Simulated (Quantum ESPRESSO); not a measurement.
# Os (P6_3/mmc): coupling and resistivity with EPW, part 3 of 5

How strongly do phonons scatter the electrons of Os (P6_3/mmc), and how dense must the meshes be?

Quantum ESPRESSO 7.5; DFT LDA, scalar-relativistic, plane waves, PseudoDojo 0.4.1 norm-conserving pseudopotentials.

So far. Step 3 (Ground state): The Fermi level lies at 26.65 eV and the pressure is 0.0053 GPa. Step 4 (Phonons on the coarse mesh): The lowest mode off the zone centre lies at 115 cm⁻¹ and the highest of all solved modes at 236 cm⁻¹, so the solved wavevectors are stable. The acoustic modes at the centre lie within 2.1 cm⁻¹ of zero before the sum rule is imposed.

## (7) Wannier functions and couplings

Projections Os s, p, d start 18 Wannier functions; states up to 2.5 eV over the Fermi level are frozen, and the projected functions are kept without the localisation step. Hamiltonian, force constants and couplings go to real space.

Contents of epw1.in:

```
--
 &inputepw
    prefix='x',
    outdir='./tmp',
    dvscf_dir='./save',
    elph=.true.,
    etf_mem=1,
    nbndsub=18,
    bands_skipped='exclude_bands = 1-8',
    use_ws=.true.,
    vme='wannier',
    asr_typ='crystal',
    nk1=9,
    nk2=9,
    nk3=6,
    nq1=3,
    nq2=3,
    nq3=2,
    amass(1)=190.23,
    epwwrite=.true.,
    epwread=.false.,
    wannierize=.true.,
    num_iter=0,
    dis_win_max=66.65,
    dis_froz_max=29.151,
    proj(1)='Os:s;p;d',
    wdata(1)='dis_num_iter = 600',
    wdata(2)='guiding_centres = .true.',
    wdata(3)='num_print_cycles = 50',
    wdata(4)='dis_mix_ratio = 0.7',
    band_plot=.true.,
    filkf='path.dat',
    filqf='path.dat',
    fsthick=100.0,
    efermi_read=.true.,
    fermi_energy=26.6505,
 /
```

Run with:

```
$ OMP_NUM_THREADS=1 mpirun -n 8 epw.x -nk 8 -in epw1.in > epw1.out
```

The program printed:

```text
[the first part of the log is left out]
     Number of WS vectors for phonons       47
     Number of WS vectors for electron-phonon       47
     Maximum number of cores for efficient parallelization       94
     Inside velocity step 1
     Velocity matrix elements calculated
     Writing Hamiltonian, Dynamical matrix and EP vertex in Wann rep to file
     ===================================================================
     Memory usage:  VmHWM =       601Mb
                   VmPeak =      1094Mb
     ===================================================================
     Using q-mesh file: path.dat
     WARNING: q-point weigths do not add up to 1 [loadqmesh_serial]
     Size of q point mesh for interpolation:         50
     Using k-mesh file: path.dat
     WARNING: k-point weigths do not add up to 1 [loadkmesh_para]
     Size of k point mesh for interpolation:         50
     Fermi energy coarse grid =  26.650531 eV
     ===================================================================
     Fermi energy is read from the input file: Ef =  26.650500 eV
     ===================================================================
     Skipping    8 occupied bands:
     The Fermi level will be determined with  16.00000 electrons
              ibndmin =     1  ebndmin =    15.473 eV
              ibndmax =    18  ebndmax =    57.899 eV
     Number of ep-matrix elements per pool :        13608 ~=  106.31 Kb (@ 8 bytes/ DP)
     We only need to compute       50 q-points
     ===================================================================
     Memory usage:  VmHWM =       601Mb
                   VmPeak =      1094Mb
     ===================================================================
```

Wall time 11 min (8 MPI ranks of Arm Neoverse V1, shared host).

Numbers from this step:

```yaml
r_m_s_error_of_the_interpolated_bands_from_2_ev_under_to_1_ev_over_the_fermi_level: 4.4 meV
largest_error_in_that_range: 17.3 meV
lowest_interpolated_frequency_on_the_path: 0 cm⁻¹
```

Electronic bands along the path, in eV, zero at the Fermi level; # counts the bands kept:

```csv
point,#5,#6,#7,#8,#9,#10,#11,#12
Γ,-2.95,-2.33,-2.33,-1.61,-1.61,0.05,1.74,1.74
halfway,-3.19,-2.83,-2.02,-1.04,-0.82,-0.34,2.49,7.73
M,-2.94,-2.67,-1.97,2.13,2.71,2.83,4.59,5.88
halfway,-3.79,-2.93,-1.81,1.66,2.15,2.42,5.06,5.98
K,-3.56,-3.56,-1.42,1.51,1.51,2.12,5.38,5.38
0.54 of the way,-3.33,-3.18,-1.79,-1.26,-0.51,0.40,2.34,8.34
Γ,-2.95,-2.33,-2.33,-1.61,-1.61,0.05,1.74,1.74
halfway,-3.36,-2.77,-2.77,-1.93,-0.64,-0.64,1.74,1.74
A,-3.39,-3.39,-3.39,-3.39,0.92,0.92,0.92,0.92
halfway,-3.25,-3.25,-1.93,-1.93,0.87,0.87,1.83,1.83
L,-1.26,-1.26,-0.15,-0.15,2.48,2.48,3.42,3.42
```

The same for Wannier interpolation:

```csv
point,#5,#6,#7,#8,#9,#10,#11,#12
Γ,-2.95,-2.33,-2.33,-1.61,-1.61,0.05,1.74,1.74
M,-2.95,-2.68,-1.97,2.13,2.71,2.84,4.62,5.97
K,-3.56,-3.56,-1.42,1.51,1.51,2.12,5.46,5.46
Γ,-2.95,-2.33,-2.33,-1.61,-1.61,0.05,1.74,1.74
A,-3.39,-3.39,-3.39,-3.39,0.92,0.92,0.92,0.92
L,-1.26,-1.26,-0.17,-0.17,2.48,2.48,3.47,3.47
```

The phonon branches at the labelled points (cm⁻¹):

```csv
point,branch 1,branch 2,branch 3,branch 4,branch 5,branch 6
Γ,0,0,0,160,160,233
halfway,95,111,158,181,192,192
M,132,138,157,197,215,223
halfway,140,153,153,192,208,230
K,145,145,187,188,188,236
0.54 of the way,106,116,158,187,189,192
Γ,0,0,0,160,160,233
halfway,67,67,103,150,150,221
A,120,120,120,120,180,180
halfway,134,134,154,154,213,213
L,155,155,174,174,234,234
```

The phonon branches as a text plot (rows in cm⁻¹):

```
    231 |***            **********        ******             ****
    221 |   *      *****          *      *      *          **
    212 |    *    ********         *    *        *        *
    202 |     * ***   *   **   ****** **          *     **
    192 |      * ***** ********      *                 *
    182 |     ***            *******  ***          ****
    172 |   *** **          *  **   *   **                   ****
    162 |****  *  **      **     * * *    *****   *        **
    152 |           ********     **            **         *  ****
    143 |          *** ************   **         *      ** **
    133 |     *  ** ****           *             **    * **
    123 |       * **                *              ******
    113 |    * * *                   *  *
    103 |       *                    ***        * *
     93 |     **                      ** *
     84 |   ***                         *        *
     74 |                               *      *
     64 |   **                           **     *
     54 |  **                            *
     44 |  *                              *    *
     34 | **                              ** **
     25 | *                                * **
     15 | *                                *
      5 |*                                  *
         Γ            M      K              Γ      A            L
```

Near the Fermi level the interpolated bands miss those of pw.x by 4 meV r.m.s. and 17 meV at most, each level matched to the nearest interpolated one; the r.m.s. value is under the 60 meV set for going on.

## (8) Coupling and Tc: fine k 16×16×8, q 8×8×4, width 0.15 eV, window 0.61 eV

The couplings are interpolated to a fine mesh near the Fermi level; their sum gives α²F and λ, and the linearised gap equation gives Tc.

Contents of a2f-1.in:

```
--
 &inputepw
    prefix='x',
    outdir='./tmp',
    dvscf_dir='./save',
    elph=.true.,
    etf_mem=1,
    nbndsub=18,
    bands_skipped='exclude_bands = 1-8',
    use_ws=.true.,
    vme='wannier',
    asr_typ='crystal',
    nk1=9,
    nk2=9,
    nk3=6,
    nq1=3,
    nq2=3,
    nq3=2,
    amass(1)=190.23,
    epwwrite=.false.,
    epwread=.true.,
    wannierize=.false.,
    nkf1=16,
    nkf2=16,
    nkf3=8,
    nqf1=8,
    nqf2=8,
    nqf3=4,
    mp_mesh_k=.true.,
    ephwrite=.true.,
    eliashberg=.true.,
    liso=.true.,
    limag=.true.,
    tc_linear=.true.,
    tc_linear_solver='lapack',
    fsthick=0.61,
    degaussw=0.15,
    degaussq=0.5,
    nqstep=500,
    muc=0.13,
    wscut=0.3,
    nsiter=500,
    nstemp=7,
    temps=0.5 1.0 2.0 4.0 8.0 16.0 32.0,
 /
```

Run with:

```
$ OMP_NUM_THREADS=1 mpirun -n 8 epw.x -nk 8 -in a2f-1.in > a2f-1.out
```

The program printed:

```text
[the first part of the log is left out]
            Electron smearing (eV) =    0.150000000000000D+00
                 Fermi window (eV) =    0.610000000000000D+00
     Finish writing .ephmat files
     ===================================================================
     Memory usage:  VmHWM =       124Mb
                   VmPeak =       600Mb
     ===================================================================
     Finish writing dos file x.dos
     Finish writing phdos files x.phdos and x.phdos_proj
     ===================================================================
     Solve isotropic Eliashberg equations
     ===================================================================
     Finish reading freq file
                  Fermi level (eV) =     2.6681644128E+01
     DOS(states/spin/eV/Unit Cell) =     3.9715464892E-01
            Electron smearing (eV) =     1.5000000000E-01
                 Fermi window (eV) =     6.1000000000E-01
     Nr irreducible k-points within the Fermi shell =        70 out of       150
           3 bands within the Fermi window
     Finish reading egnv file
     Max nr of q-points =       144
     Finish reading ikmap files
     Start reading .ephmat files
     Finish reading .ephmat files
     a2f file is not found to estimate initial gap: calculating a2f files
     Finish reading a2f file
     Electron-phonon coupling strength =    0.4104857
     Estimated Tc using McMillan expression =   0.4969 K for muc =   0.1300
     Estimated Tc using Allen-Dynes modified McMillan expression =   0.5034 K
     Estimated Tc using SISSO machine learning model =   0.5461 K
     Estimated w_log =  19.3123 meV
     Estimated BCS superconducting gap using McMillan Tc =   0.0754 meV
     WARNING WARNING WARNING
     The code may crash since tempsmin =    0.500 K is larger than McMillan Tc =     0.497 K
     Start: Solving (isotropic) linearized Eliashberg equation with solver = lapack
     For the first Temp.    0.50  K
       Total number of frequency points nsiw(     1) =   1108
       Cutoff frequency wscut =     0.3001
     Superconducting transition temp. Tc is the one which has Max. eigenvalue close to 1
      -----------------------------------------------------------------
             Temp.       Max.         nsiw     wscut    Nr. of iters
             (K)       eigenvalue    (itemp)   (eV)      to Converge
      -----------------------------------------------------------------
             0.50      1.2177601     1108      0.3001        1
             1.00      1.0280147      554      0.3002        1
             2.00      0.8398470      277      0.3005        1
             4.00      0.6542260      139      0.3021        1
             8.00      0.4716146       69      0.3010        1
            16.00      0.2963896       35      0.3075        1
            32.00      0.1372292       17      0.3032        1
      -----------------------------------------------------------------
     Finish: Solving (isotropic) linearized Eliashberg equation
```

Run time: 82 s. Hardware: 8 MPI ranks.

This step gave:

- coupling constant λ: 0.4105
- log mean phonon energy ħω_log: 19.31 meV
- density of states at the Fermi level: 0.3972 states/eV a spin and cell
- Fermi level on the fine mesh: 26.68 eV

The a2F has structure finer than the step of the table below, so its rows give means over 1 meV, whole bins alone (the curve runs from 0.064 to 31.8 meV). Peaks (meV: height): 17.2: 0.399, 19.5: 0.541, 23.6: 0.349, 26.7: 0.343.

The a2F by phonon energy; means over each step:

```csv
phonon energy (meV),a2F
4,0
5,6.9e-4
6,0.0228
7,0.0118
8,0.0115
9,0.00725
10,0.0303
11,0.0552
12,0.0236
13,0.0272
14,0.0730
15,0.0476
16,0.124
17,0.340
18,0.285
19,0.435
20,0.407
21,0.301
22,0.280
23,0.293
24,0.250
25,0.180
26,0.261
27,0.322
28,0.244
29,0.0845
30,0.00412
31,0
```

λ = 0.410 and ħω_log = 19.3 meV. The eigenvalue passes 1 near 1.1 K.

## (9) Resistivity: fine k 20×20×10, q 10×10×5, adaptive width, window 0.32 eV

The Boltzmann equation is solved by iteration on a fine mesh; only states within the window around the Fermi level enter.

Contents of bte-1.in:

```
--
 &inputepw
    prefix='x',
    outdir='./tmp',
    dvscf_dir='./save',
    elph=.true.,
    etf_mem=1,
    nbndsub=18,
    bands_skipped='exclude_bands = 1-8',
    use_ws=.true.,
    vme='wannier',
    asr_typ='crystal',
    nk1=9,
    nk2=9,
    nk3=6,
    nq1=3,
    nq2=3,
    nq3=2,
    amass(1)=190.23,
    epwwrite=.false.,
    epwread=.true.,
    wannierize=.false.,
    nkf1=20,
    nkf2=20,
    nkf3=10,
    nqf1=10,
    nqf2=10,
    nqf3=5,
    mp_mesh_k=.true.,
    scattering=.true.,
    iterative_bte=.true.,
    epmatkqread=.false.,
    assume_metal=.true.,
    int_mob=.false.,
    carrier=.false.,
    ngaussw=-99,
    mob_maxiter=200,
    broyden_beta=0.7,
    fsthick=0.32,
    degaussw=0.0,
    nstemp=6,
    temps=150 200 273 300 400 500,
    restart=.false.,
    selecqread=.false.,
 /
```

Run with:

```
$ OMP_NUM_THREADS=1 mpirun -n 8 epw.x -nk 8 -in bte-1.in > bte-1.out
```

The program printed:

```text
[the first part of the log is left out]
     =============================================================================================
     Start solving iterative Boltzmann Transport Equation
     =============================================================================================
     Iteration number:         1
     =============================================================================================
       Temp     Fermi        DOS        Population SR                 Conductivity
        [K]      [eV]    [states/Ry] [carriers per cell]               [Ohm.cm]^-1
     =============================================================================================
      150.000  26.6851   0.13050E+01  -0.21760E-13    0.167855E+06   -0.396408E-10    0.000000E+00
                                      -0.11102E-15   -0.404580E-10    0.167855E+06    0.000000E+00
                                       0.00000E+00    0.000000E+00    0.000000E+00    0.153243E+06
      200.000  26.6857   0.69206E+00  -0.35527E-14    0.130549E+06   -0.301687E-10    0.000000E+00
                                       0.71054E-14   -0.319416E-10    0.130549E+06    0.000000E+00
                                       0.00000E+00    0.000000E+00    0.000000E+00    0.131132E+06
      273.000  26.6843   0.27085E+01  -0.88818E-14    0.103454E+06   -0.219933E-10    0.000000E+00
                                      -0.71054E-14   -0.224607E-10    0.103454E+06    0.000000E+00
                                       0.00000E+00    0.000000E+00    0.000000E+00    0.109494E+06
      300.000  26.6833   0.56414E+01   0.33307E-14    0.966743E+05   -0.220313E-10    0.000000E+00
                                      -0.33307E-14   -0.211207E-10    0.966743E+05    0.000000E+00
                                       0.00000E+00    0.000000E+00    0.000000E+00    0.103151E+06
      400.000  26.6793   0.11042E+02   0.42188E-14    0.793807E+05   -0.168901E-10    0.000000E+00
                                       0.17764E-14   -0.171412E-10    0.793807E+05    0.000000E+00
                                       0.00000E+00    0.000000E+00    0.000000E+00    0.860331E+05
      500.000  26.6755   0.25125E+01   0.26645E-14    0.690418E+05   -0.151744E-10    0.000000E+00
                                      -0.17764E-14   -0.141788E-10    0.690418E+05    0.000000E+00
                                       0.00000E+00    0.000000E+00    0.000000E+00    0.756581E+05
                                                      0.167855E+06    Max error
     [...]
     Iteration number:        21
     =============================================================================================
       Temp     Fermi        DOS        Population SR                 Conductivity
        [K]      [eV]    [states/Ry] [carriers per cell]               [Ohm.cm]^-1
     =============================================================================================
      150.000  26.6851   0.13050E+01  -0.14322E-13    0.175299E+06   -0.432455E-10    0.000000E+00
                                       0.00000E+00   -0.396997E-10    0.175299E+06    0.000000E+00
                                       0.00000E+00    0.000000E+00    0.000000E+00    0.157755E+06
      200.000  26.6857   0.69206E+00  -0.37748E-14    0.136191E+06   -0.310828E-10    0.000000E+00
                                      -0.68834E-14   -0.301964E-10    0.136191E+06    0.000000E+00
                                       0.00000E+00    0.000000E+00    0.000000E+00    0.135320E+06
      273.000  26.6843   0.27085E+01  -0.12657E-13    0.107387E+06   -0.233091E-10    0.000000E+00
                                       0.22204E-15   -0.229109E-10    0.107387E+06    0.000000E+00
                                       0.00000E+00    0.000000E+00    0.000000E+00    0.113234E+06
      300.000  26.6833   0.56414E+01  -0.15543E-14    0.100220E+06   -0.203000E-10    0.000000E+00
                                      -0.35527E-14   -0.225161E-10    0.100220E+06    0.000000E+00
                                       0.00000E+00    0.000000E+00    0.000000E+00    0.106676E+06
      400.000  26.6793   0.11042E+02  -0.64393E-14    0.821173E+05   -0.173074E-10    0.000000E+00
                                      -0.22204E-15   -0.161578E-10    0.821173E+05    0.000000E+00
                                       0.00000E+00    0.000000E+00    0.000000E+00    0.889081E+05
      500.000  26.6755   0.25125E+01   0.24425E-14    0.714211E+05   -0.154929E-10    0.000000E+00
                                      -0.37748E-14   -0.164365E-10    0.714211E+05    0.000000E+00
                                       0.00000E+00    0.000000E+00    0.000000E+00    0.781060E+05
                                                      0.516986E-06    Max error
```

It took 2.1 min on 8 MPI ranks; 17 min of CPU time.

This step gave:

```
iterations           : 21
resistivity at 300 K : 9.777 μΩ cm
```

Resistivity, by row:

```csv
T (K),rho_xx (μΩ cm),rho_yy,rho_zz,"relaxation-time approximation, mean of the axes (μΩ cm)"
150,5.705,5.705,6.339,5.246
200,7.343,7.343,7.39,6.543
273,9.312,9.312,8.831,8.211
300,9.978,9.978,9.374,8.792
400,12.18,12.18,11.25,10.71
500,14,14,12.8,12.26
```

ρ(300 K) = 9.78 μΩ cm, mean of the axes; the relaxation-time start gave 8.79. One mesh does not show convergence. The largest adaptive width printed is 0.58 eV, against a window of 0.32 eV outside which no state is counted.

[end of part 3 of 5]

[The logs of pw.x and epw.x are selected lines.]

[Logs are printed without paths, hosts, clocks, repeated set-up lines and the standing remarks that a program may print on its own settings, such as how far it seeks lower states.]

[Hosts, paths, dates, database ids (printed as entryN), source tags and the programs' standing remarks are cut or masked in the printed files.]
